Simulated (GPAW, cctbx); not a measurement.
# What do these deviations say about the bonding?

K2CuAgF6, Fm-3m (no. 225), a = 8.4452 Å, b = 8.4452 Å, c = 8.4452 Å, α = 90.00°, β = 90.00°, γ = 90.00°.

```csv
atom,mult.,x,y,z
Ag1,4,1/2,0,0
Cu1,4,0,0,0
K1,8,1/4,3/4,3/4
F1,24,0,0,0.7636
```

The start was made by putting kin elements into a known structure type; the compound need not exist, or be stable, in this form.

Absolute values of the static structure factors of the conventional cell from DFT (PBE, GPAW) against free spherical atoms, in electrons:

| hkl | d (Å) | free atoms | crystal |
| --- | --- | --- | --- |
| 111 | 4.876 | 50.60 | 50.37 |
| 020 | 4.223 | 212.91 | 212.71 |
| 022 | 2.986 | 320.31 | 316.86 |
| 131 | 2.546 | 63.54 | 64.28 |
| 222 | 2.438 | 20.24 | 25.97 |
| 040 | 2.111 | 474.82 | 477.65 |
| 133 | 1.938 | 72.86 | 73.76 |
| 042 | 1.888 | 168.78 | 169.27 |
| 242 | 1.724 | 259.24 | 259.02 |
| 333 | 1.625 | 79.92 | 80.66 |

**Question.** Which way does charge move, and which reflections show it best?

Project each element's phase sum on the total phase. |F| rises if density moves to atoms that scatter in phase and falls if it moves to atoms that scatter against it; the rule is for low angles, since changes of shape take over beyond. Where all elements are in phase the terms compete, and the compactness of the donor's and the acceptor's density matters too.

| hkl | Ag in phase | Cu in phase | K in phase | F in phase | change (e) | (%) |
| --- | --- | --- | --- | --- | --- | --- |
| 111 | +4.0 | -4.0 | 0.0 | -2.0 | -0.22 | -0.4 |
| 020 | +4.0 | +4.0 | -8.0 | +8.1 | -0.20 | -0.1 |
| 022 | +4.0 | +4.0 | +8.0 | -7.8 | -3.46 | -1.1 |
| 131 | +4.0 | -4.0 | 0.0 | +0.7 | +0.74 | +1.2 |
| 222 | -4.0 | -4.0 | +8.0 | +23.7 | +5.73 | +28.3 |
| 040 | +4.0 | +4.0 | +8.0 | +23.5 | +2.83 | +0.6 |
| 133 | +4.0 | -4.0 | 0.0 | +3.4 | +0.91 | +1.2 |
| 042 | +4.0 | +4.0 | -8.0 | +7.7 | +0.49 | +0.3 |

Low-angle reflections that set elements apart and change by more than 0.05 e: 111, 020, 022, 131, 222, 133 and 042. The signs fit a gain of density on F and a loss on Ag, Cu and K, apart from 042. The best witness is 222, +28.3 %, where F enters with +23.7. The real-space density agrees: Voronoi charges Ag +0.44, Cu +0.51, K +0.19, F -0.22 e. The shortest bond, Cu–F, has Δρ = 0.00 e/Å³ at its midpoint, low for a shared bond; with the charge transfer this is a polar contact. Limits: no Hubbard U on Cu.

What the underlying runs cost (K2CuAgF6), on shared hosts:

| program | run | level | atoms | k-mesh | cutoff | hardware | wall time |
| --- | --- | --- | --- | --- | --- | --- | --- |
| GPAW | relaxation | PBE | 10 | 3×3×3 | 900 eV | 4 MPI ranks of Arm Neoverse V2 | 2.2 min |
| GPAW | SCF and density | PBE | 10 | 4×4×4 | 550 eV | 4 MPI ranks of Arm Neoverse V2 | 21 s |
| cctbx | structure factors | – | – | – | – | 1 thread of Arm Neoverse V2 | 0.35 s |

Each time is that of one step. Some steps read the files of earlier runs, which need not all be listed here.

[Outputs are excerpts: Python notices, other lines and further rows are left out; steps that failed or that the build refused (PBEsol, TPSS) are not shown.]

[Logs are printed without paths, hosts, clocks, repeated set-up lines and the standing remarks that a program may print on its own settings, such as how far it seeks lower states.]
